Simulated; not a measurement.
# 1T-CrTe2 bilayer (AA) in a perpendicular field, part 3 of 4

What dipole does a perpendicular field induce in the 1T-CrTe2 bilayer (AA)? A positive field points along +c.

Plane-wave DFT, PBE-D3(BJ), built-in PAW.

So far. Step 7 (Atoms held, field 0.2 V/Å): The dipole is 0.157 e·Å. Step 8 (Single point, field 0.3 V/Å): The dipole is 0.236 e·Å.

## Step 9: Response, atoms held

This step: plane-wave DFT, PBE-D3(BJ), built-in PAW; response to a field along the normal, atoms held.

The dipoles give the slope, and the difference of two potentials shows where the field is screened.

This step gave:

- equivalent conductor thickness p/(ε₀AE): 11.94 Å
- distance between the outer atoms: 9.232 Å

Dipole of the cell against applied field:

```tsv
applied field (V/Å)	dipole of the cell (e·Å)
-0.050	-0.0392
0.000	-4.6e-6
0.050	0.0392
0.100	0.0785
0.200	0.157
0.300	0.236
```

The total moment stays at 4.85 μB for applied field from -0.05 to 0.3 V/Å.

Local field over the applied field, running mean. From the potentials at -0.05 and 0.05 V/Å; running mean over 2.5 Å. Local field over applied field against z:

```tsv
z (Å)	local field over applied field
4.5	0.997
5.0	0.991
5.5	0.976
6.0	0.938
6.5	0.857
7.0	0.718
7.5	0.547
8.0	0.372
8.5	0.211
9.0	0.0910
9.5	0.0361
10.0	0.0178
10.5	0.0109
11.0	0.0105
11.5	0.0130
12.0	0.00733
12.5	0.00120
13.0	-0.00243
13.5	-0.00267
14.0	-0.00272
14.5	-0.00108
15.0	0.00461
15.5	0.0107
16.0	0.0124
16.5	0.00966
17.0	0.0138
17.5	0.0252
18.0	0.0582
18.5	0.148
19.0	0.294
19.5	0.465
20.0	0.641
20.5	0.799
21.0	0.907
21.5	0.962
22.0	0.986
22.5	0.995
23.0	0.998
```

Electrons, planar mean, per unit field. Induced electron density against z:

```tsv
z (Å)	induced electron density (e/Å³ per V/Å)
4.5	1.4e-5
5.0	4.1e-5
5.5	1.2e-4
6.0	3.1e-4
6.5	7.7e-4
7.0	0.00175
7.5	0.00314
8.0	0.00311
8.5	9.6e-4
9.0	5.2e-4
9.5	5.6e-4
10.0	-4.0e-4
10.5	4.9e-5
11.0	-1.1e-4
11.5	2.2e-4
12.0	2.9e-5
12.5	-5.2e-6
13.0	8.6e-5
13.5	2.6e-5
14.0	-7.6e-5
14.5	-4.5e-5
15.0	2.0e-5
15.5	-1.3e-4
16.0	-1.6e-4
16.5	-2.1e-4
17.0	8.2e-4
17.5	-3.7e-4
18.0	-4.0e-4
18.5	-7.0e-4
19.0	-0.00207
19.5	-0.00347
20.0	-0.00240
20.5	-0.00115
21.0	-4.8e-4
21.5	-1.8e-4
22.0	-6.7e-5
22.5	-2.3e-5
23.0	-7.8e-6
```

By hand: between -0.05 and 0.05 V/Å the dipole changes by 0.07849 e·Å, a slope of 0.7849 e·Å²/V. A perfect conductor of thickness t has p = ε₀AEt, so t = 180.95 × 0.7849 / 11.891 = 11.94 Å (e/ε₀ = 180.95 V·Å, A in Å²).

The induced dipole is that of a conductor 11.94 Å thick.

## Step 10: Relaxing in the field, field 0.1 V/Å

This step: plane-wave DFT, PBE-D3(BJ), built-in PAW.

Now the atoms may follow the field. A weak field makes forces of meV/Å to tens of meV/Å, so the force tolerance is set well below the usual one.

input.yaml reads:

```yaml
crystal:
  lattice:
    - [3.7054259118, 0.0, 0.0]
    - [-1.8527129559, 3.2089929715, 0.0]
    - [0.0, 0.0, 27.2324823114]
  atoms:
    - { symbol: Te, position: [0.6666666667, 0.3333333333, 0.3304876837], spin: -0.12 }
    - { symbol: Cr, position: [0.0, 0.0, 0.3898515091], spin: 2.61 }
    - { symbol: Te, position: [0.3333333333, 0.6666666667, 0.4482214706], spin: -0.13 }
    - { symbol: Te, position: [0.6666666667, 0.3333333333, 0.5517785294], spin: -0.13 }
    - { symbol: Cr, position: [0.0, 0.0, 0.6101484909], spin: 2.61 }
    - { symbol: Te, position: [0.3333333333, 0.6666666667, 0.6695123163], spin: -0.12 }
magnetization:
  spin_polarized: true
kpoints:
  mp_grid: { grid: [12, 12, 1] }
hamiltonian:
  xc: pbe
  dispersion: d3bj
scf:
  occupations: { method: fermi_dirac, width: 0.05 }
  convergence: { dr2_threshold: 1.0e-10 }
efield:
  axis: 3
  dipole_correction: true
  ramp_position: 0.9662
  ramp_width: 0.0676
  amplitude: 0.1
relax:
  f_tol: 0.001
  max_steps: 60
output:
  write_potential: true
  write_density: true
  volumetric_format: npy
```

The run is started by

```console
$ dft run input.yaml --threads 4 --pin off --max-ram 12288MiB --backend cpu --events-out ev --progress --plain --runs-dir out
```

Numbers of over 12 decimals in the logs are rounded to 6 here.

The program printed:

```text
[...]
Crystal: 6 atoms, lattice volume = 323.813 Å³
Basis set: ecut = 420 eV, 6355 PW (Γ), exchange–correlation on 50×50×384 points (8 copies of the dense FFT grid, shifted against one another)
Bands: 59, of which v1, the nominal top of the filled ones, is band 46 counted from 1 (45 counted from 0)
Symmetry: 6 space group operations
k-points: 19 of 144 (time reversal used)
[...]
Starting moments: Σ|m| = 5.72 μB on 6 of 6 sites
[...]
SCF iter   1: F=—  HF=-34680.030282 eV  |F-HF|=—  |Δ(HF+E_count)|=         —  Δρ=2.47e-2 (↑2.47e-2 ↓2.28e-2)  dr2=7.05e0  dr2_m=1.34e-1  M=4.354 μB ∫|m|=5.433 μB  β_m=1.00  ethr=3.10e-3  p=0.078 e·Å  D=4.36e-2 V/Å  ΔV_dip=-1.19 eV  dr2_dipole=8.05e-6  V_vac-E_F(+/−)=5.73/4.45 eV  ⟨swp⟩=11.1  Hψ=10628  notcnv=0  defer=9
[...]
SCF iter  23: F=-34679.009591 eV  HF=-34679.009591 eV  |F-HF|=5.82e-11  |Δ(HF+E_count)|=  3.35e-10  Δρ=8.82e-8 (↑5.93e-8 ↓8.82e-8)  dr2=1.76e-11  dr2_m=1.31e-11  M=4.878 μB ∫|m|=6.533 μB  ethr=1.00e-12  p=0.079 e·Å  D=4.39e-2 V/Å  ΔV_dip=-1.19 eV  dr2_dipole=9.07e-15  V_vac-E_F(+/−)=5.59/4.31 eV  ⟨swp⟩=5.1  Hψ=9383  notcnv=0
SCF 1 converged in 23 iterations: F = -34679.009591 eV  dr2 = 1.76e-11
[...]
relax step   1: F+E_penalty+E_count = -34679.00959122 eV  Δ(F+E_penalty+E_count) = +0.000e0 eV  max|allowed force component| = 3.721e-3 eV/Å  Δτ_max = 0.0000 Å  (23 SCF iters, accepted)
[...]
SCF iter  10: F=-34679.009586 eV  HF=-34679.009586 eV  |F-HF|=7.28e-12  |Δ(HF+E_count)|=  6.33e-10  Δρ=5.46e-8 (↑5.46e-8 ↓2.61e-8)  dr2=4.20e-11  dr2_m=9.36e-13  M=4.878 μB ∫|m|=6.533 μB  ethr=1.00e-12  p=0.078 e·Å  D=4.39e-2 V/Å  ΔV_dip=-1.19 eV  dr2_dipole=3.76e-12  V_vac-E_F(+/−)=5.59/4.31 eV  ⟨swp⟩=5.0  Hψ=8932  notcnv=0
SCF 2 converged in 10 iterations: F = -34679.009586 eV  dr2 = 4.20e-11
relax step   2: F+E_penalty+E_count = -34679.00958604 eV  Δ(F+E_penalty+E_count) = +5.185e-6 eV  max|allowed force component| = 4.633e-3 eV/Å  Δτ_max = 0.0021 Å  (10 SCF iters, rejected (line search))
SCF iter   1: F=—  HF=-34679.009476 eV  |F-HF|=—  |Δ(HF+E_count)|=         —  Δρ=7.81e-5 (↑7.81e-5 ↓5.60e-5)  dr2=1.35e-5  dr2_m=9.39e-6  M=4.878 μB ∫|m|=6.533 μB  β_m=1.00  ethr=1.45e-7  p=0.078 e·Å  D=4.39e-2 V/Å  ΔV_dip=-1.19 eV  dr2_dipole=1.28e-8  V_vac-E_F(+/−)=5.59/4.31 eV  ⟨swp⟩=3.9  Hψ=4620  notcnv=0  defer=163
[...]
SCF iter  10: F=-34679.009592 eV  HF=-34679.009592 eV  |F-HF|=2.18e-10  |Δ(HF+E_count)|=  3.35e-10  Δρ=4.72e-8 (↑4.72e-8 ↓2.31e-8)  dr2=3.02e-11  dr2_m=6.69e-13  M=4.878 μB ∫|m|=6.533 μB  ethr=1.00e-12  p=0.079 e·Å  D=4.39e-2 V/Å  ΔV_dip=-1.19 eV  dr2_dipole=2.34e-12  V_vac-E_F(+/−)=5.59/4.31 eV  ⟨swp⟩=4.8  Hψ=8243  notcnv=0
SCF 3 converged in 10 iterations: F = -34679.009592 eV  dr2 = 3.02e-11
relax step   3: F+E_penalty+E_count = -34679.00959202 eV  Δ(F+E_penalty+E_count) = -7.949e-7 eV  max|allowed force component| = 1.959e-3 eV/Å  Δτ_max = 0.0005 Å  (10 SCF iters, accepted)
[...]
relax step   4: F+E_penalty+E_count = -34679.00959187 eV  Δ(F+E_penalty+E_count) = +1.447e-7 eV  max|allowed force component| = 2.419e-3 eV/Å  Δτ_max = 0.0004 Å  (8 SCF iters, rejected (line search))
SCF iter   1: F=—  HF=-34679.009592 eV  |F-HF|=—  |Δ(HF+E_count)|=         —  Δρ=9.45e-6 (↑9.45e-6 ↓6.02e-6)  dr2=1.10e-7  dr2_m=1.49e-7  M=4.878 μB ∫|m|=6.533 μB  β_m=1.00  ethr=1.26e-9  p=0.079 e·Å  D=4.39e-2 V/Å  ΔV_dip=-1.19 eV  dr2_dipole=2.55e-11  V_vac-E_F(+/−)=5.59/4.31 eV  ⟨swp⟩=3.1  Hψ=4650  notcnv=0  defer=163
[...]
SCF iter   7: F=-34679.009592 eV  HF=-34679.009592 eV  |F-HF|=3.64e-11  |Δ(HF+E_count)|=  7.49e-10  Δρ=6.64e-8 (↑6.64e-8 ↓4.05e-8)  dr2=9.26e-11  dr2_m=9.37e-13  M=4.878 μB ∫|m|=6.533 μB  ethr=1.00e-12  p=0.079 e·Å  D=4.39e-2 V/Å  ΔV_dip=-1.19 eV  dr2_dipole=1.23e-11  V_vac-E_F(+/−)=5.59/4.31 eV  ⟨swp⟩=5.1  Hψ=9367  notcnv=0
SCF 5 converged in 7 iterations: F = -34679.009592 eV  dr2 = 9.26e-11
relax step   5: F+E_penalty+E_count = -34679.00959228 eV  Δ(F+E_penalty+E_count) = -2.574e-7 eV  max|allowed force component| = 9.285e-5 eV/Å  Δτ_max = 0.0002 Å  (7 SCF iters, accepted)
[...]
the band table was solved once a step of the walk had ended and its energy, with any forces and stress, was formed, with the checks that follow a solve (11728 applications of the Hamiltonian). They found nothing against the state; the energy, forces and stress were not computed again (output.eigenvalues in the input reference)
[...]
an SCF from ferrimagnetic starting moments (-0.12, -2.69, -0.13, -0.13, 2.68, -0.12 Bohr magnetons, atom by atom) was not made, so that it is not known whether that order lies lower: the deck asks for what bars it, or types moments that do (magnetization.spin_polarized, in the input reference, names some of the keys), or the run goes by scf.lower_state_search: light, the default, which as a rule tries one only behind [...]
SCF converged after 7 iterations
Stability not checked: this state was not tested for a lower state beside it, because the mixer in use, unlike msr1, does not test its closes by its own steps (another_mixer; see scf.mixing.algorithm and scf.lower_state_search)
Magnetization: 4.8785 μB (48.4392 up, 43.5608 down)
Absolute magnetization: 6.5415 μB (∫|ρ↑−ρ↓|, with the PAW one-centre terms)
[...]
Per-site moments (μB) at R_I (Å): [(-0.122446, 1.106093), (2.612868, 1.099397), (-0.126122, 1.099397), (-0.126595, 1.099507), (2.609000, 1.099507), (-0.123195, 1.105977)]
Free energy (F): -34679.009592 eV
[...]
Internal energy: -34678.980791 eV  (E = F + TS)
E sigma→0 (E₀):  -34678.995192 eV
Entropy (-TS):   -0.028801 eV (-4.800 meV/atom)
Fermi energy:    2.334385 eV
Dipole field:    D = 0.043871 V/Å  (p = 0.078508 e·Å, saw-weighted, corrected)
Work function:   not extracted (applied field tilts the vacuum); planar V_es + V_field profile in the machine report
[...]
--- Forces (eV/Å), atoms counted from 1 ---
  atom   1  Te     0.00000000     0.00000000    -0.00006847
  atom   2  Cr    -0.00000000    -0.00000000    -0.00003525
  atom   3  Te    -0.00000000    -0.00000000     0.00006764
  atom   4  Te     0.00000000     0.00000000     0.00007953
  atom   5  Cr     0.00000000     0.00000000     0.00004888
  atom   6  Te    -0.00000000    -0.00000000    -0.00009295
  max |Σ_I F_I| component: 6.21e-7 eV/Å
--- Band table (eV; the first three rows and the last of 38) ---
  k-point 0 ↑: bands = [... 42 lower, 1.1645, 1.3851, 1.4062, 3.0178, 3.4684, 3.4684, 3.7403, 3.7403, ... 9 higher]
  k-point 1 ↑: bands = [... 42 lower, 1.1077, 1.3874, 1.4070, 2.5815, 3.2591, 3.3652, 3.5579, 3.6724, ... 9 higher]
  k-point 2 ↑: bands = [... 42 lower, 1.0200, 1.3162, 1.4402, 2.1035, 2.5556, 3.0794, 3.1285, 3.4267, ... 9 higher]
  k-point 18 ↓: bands = [... 42 lower, 0.9076, 0.9181, 4.1244, 4.1486, 4.2984, 4.2985, 4.5042, 4.5043, ... 9 higher]
--- Relaxed structure (5 steps of the walk, 3 accepted, 0 SCFs on fresh bases) ---
  F+E_penalty+E_count = -34679.00959228 eV   max|allowed force component| = 9.285e-5 eV/Å
  atoms:
    - { symbol: Te, position: [0.666667, 0.333333, 0.330501] }
    - { symbol: Cr, position: [0, 0, 0.389863] }
    - { symbol: Te, position: [0.333333, 0.666667, 0.448232] }
    - { symbol: Te, position: [0.666667, 0.333333, 0.551763] }
    - { symbol: Cr, position: [0, 0, 0.610148] }
    - { symbol: Te, position: [0.333333, 0.666667, 0.669493] }
```

Elapsed: 1.9 min, on 4 threads of Arm Neoverse V1, shared host; peak memory 1.2 GiB; 7.3 min of CPU time.

Hardly anything moved in the relaxation; the energy changed by under 0.2 meV an atom.

This step gave:

```yaml
energy_at_zero_smearing: -34678.9952 eV
total_moment: 4.878 μB
site_moments: -0.1224, 2.613, -0.1261, -0.1266, 2.609, -0.1232 μB
dipole_along_the_normal: 0.07851 e·Å
```

The relaxation took 5 steps and lowered the energy by 1.1e-6 eV; the largest force on the free atoms ends at 9.3e-5 eV/Å.

The dipole is 0.0785 e·Å.

## Step 11: Field on, atoms free, field -0.1 V/Å

The opposite sign, again from the field-free geometry; the difference of the two cancels what relaxes without a field.

input.yaml: that of step 10 with these lines changed.

```diff
@@ -27,3 +27,3 @@
   ramp_width: 0.0676
-  amplitude: 0.1
+  amplitude: -0.1
 relax:
```

The program printed:

```text
[...]
Crystal: 6 atoms, lattice volume = 323.813 Å³
Basis set: ecut = 420 eV, 6355 PW (Γ), exchange–correlation on 50×50×384 points (8 copies of the dense FFT grid, shifted against one another)
Bands: 59, of which v1, the nominal top of the filled ones, is band 46 counted from 1 (45 counted from 0)
Symmetry: 6 space group operations
[...]
F+E_penalty+E_count = -34679.00959228 eV   max|allowed force component| = 9.225e-5 eV/Å
  atoms:
    - { symbol: Te, position: [0.666667, 0.333333, 0.330507] }
    - { symbol: Cr, position: [0, 0, 0.389852] }
    - { symbol: Te, position: [0.333333, 0.666667, 0.448237] }
    - { symbol: Te, position: [0.666667, 0.333333, 0.551768] }
    - { symbol: Cr, position: [0, 0, 0.610137] }
    - { symbol: Te, position: [0.333333, 0.666667, 0.669499] }
[key lines of the parts left out:]
SCF converged after 7 iterations
Magnetization: 4.8785 μB (48.4392 up, 43.5608 down)
Free energy (F): -34679.009592 eV
Fermi energy:    2.334385 eV
Dipole field:    D = -0.043872 V/Å  (p = -0.078509 e·Å, saw-weighted, corrected)
```

Elapsed: 1.9 min, on 4 threads; peak memory 1.2 GiB; 7.4 min of CPU time.

Hardly anything moved in the relaxation; the energy changed by under 0.2 meV an atom.

Numbers from this step:

```yaml
site_moments: -0.1232, 2.609, -0.1266, -0.1261, 2.613, -0.1224 μB
dipole_along_the_normal: -0.07851 e·Å
```

The relaxation took 5 steps and lowered the energy by 1.1e-6 eV; the largest force on the free atoms ends at 9.2e-5 eV/Å.

The dipole is -0.0785 e·Å.

## Step 12: Response, atoms relaxed

This step: plane-wave DFT, PBE-D3(BJ), built-in PAW; response to a field along the normal, atoms relaxed.

The same analysis on the two relaxed runs holds the ionic part too; their mesh is coarser, so small differences from the held value can come from that.

Numbers from this step:

| Quantity | Value |
| --- | --- |
| equivalent conductor thickness p/(ε₀AE) | 11.95 Å |

Dipole of the cell against applied field:

```tsv
applied field (V/Å)	dipole of the cell (e·Å)
-0.1000	-0.0785
0.1000	0.0785
```

The total moment stays at 4.88 μB for applied field from -0.1 to 0.1 V/Å.

Local field over the applied field, running mean. From the potentials at -0.1 and 0.1 V/Å; running mean over 2.5 Å. The local field over applied field by z:

```tsv
z (Å)	local field over applied field
5	0.991
6	0.937
7	0.716
8	0.371
9	0.0994
10	0.00498
11	0.00142
12	0.0113
13	-0.00390
14	-0.00343
15	0.0113
16	-8.9e-4
17	0.00547
18	0.0639
19	0.295
20	0.641
21	0.906
22	0.985
23	0.998
```

The induced electron density oscillates, so the rows of the table below give means over windows of 1 Å about each position, cut where the curve ends. Its maxima inside the range that stand out by 2 % of the span (Å: e/Å³ per V/Å): 7.8: 0.00367, 9.6: -6.3e-4, 10.9: 0.00347, 11.8: 0.00165, 14.6: 0.00132, 15.7: -0.00119, 17.0: 0.00424, 17.9: 0.00135. Its minima: 9.4: -0.00135, 10.2: -0.00424, 11.5: 0.00119, 12.6: -0.00132, 15.5: -0.00165, 16.3: -0.00348, 17.6: 6.3e-4, 19.4: -0.00367.

Electrons, planar mean, per unit field. The induced electron density by z; means over each step:

z (Å), induced electron density (e/Å³ per V/Å) and a bar from the least value:
```
        5    0.00005 ###############
        6    0.00036 ################
        7    0.00186 ########################
        8    0.00308 ##############################
        9    0.00051 #################
       10   -0.00227 ###
       11    0.00192 ########################
       12    0.00066 ##################
       13   -0.00051 ############
       14    0.00023 ###############
       15   -0.00005 ##############
       16   -0.00216 ###
       17    0.00202 #########################
       18    0.00021 ###############
       19   -0.00280 
       20   -0.00244 ##
       21   -0.00055 ############
       22   -0.00008 ##############
       23   -0.00001 ##############
```

The induced dipole is that of a conductor 11.95 Å thick.

(Continued in part 4 of 4.)

[Logs are printed without paths, hosts, clocks, repeated set-up lines and the standing remarks that a program may print on its own settings, such as how far it seeks lower states.]

[Hosts, paths, dates, database ids (printed as entryN), source tags and the programs' standing remarks are cut or masked in the printed files.]

[Maps of the electrostatic potential energy from the program leave out the sawtooth potential of an applied field or a dipole correction, so their vacuum need not be flat; planar profiles and work functions include it.]
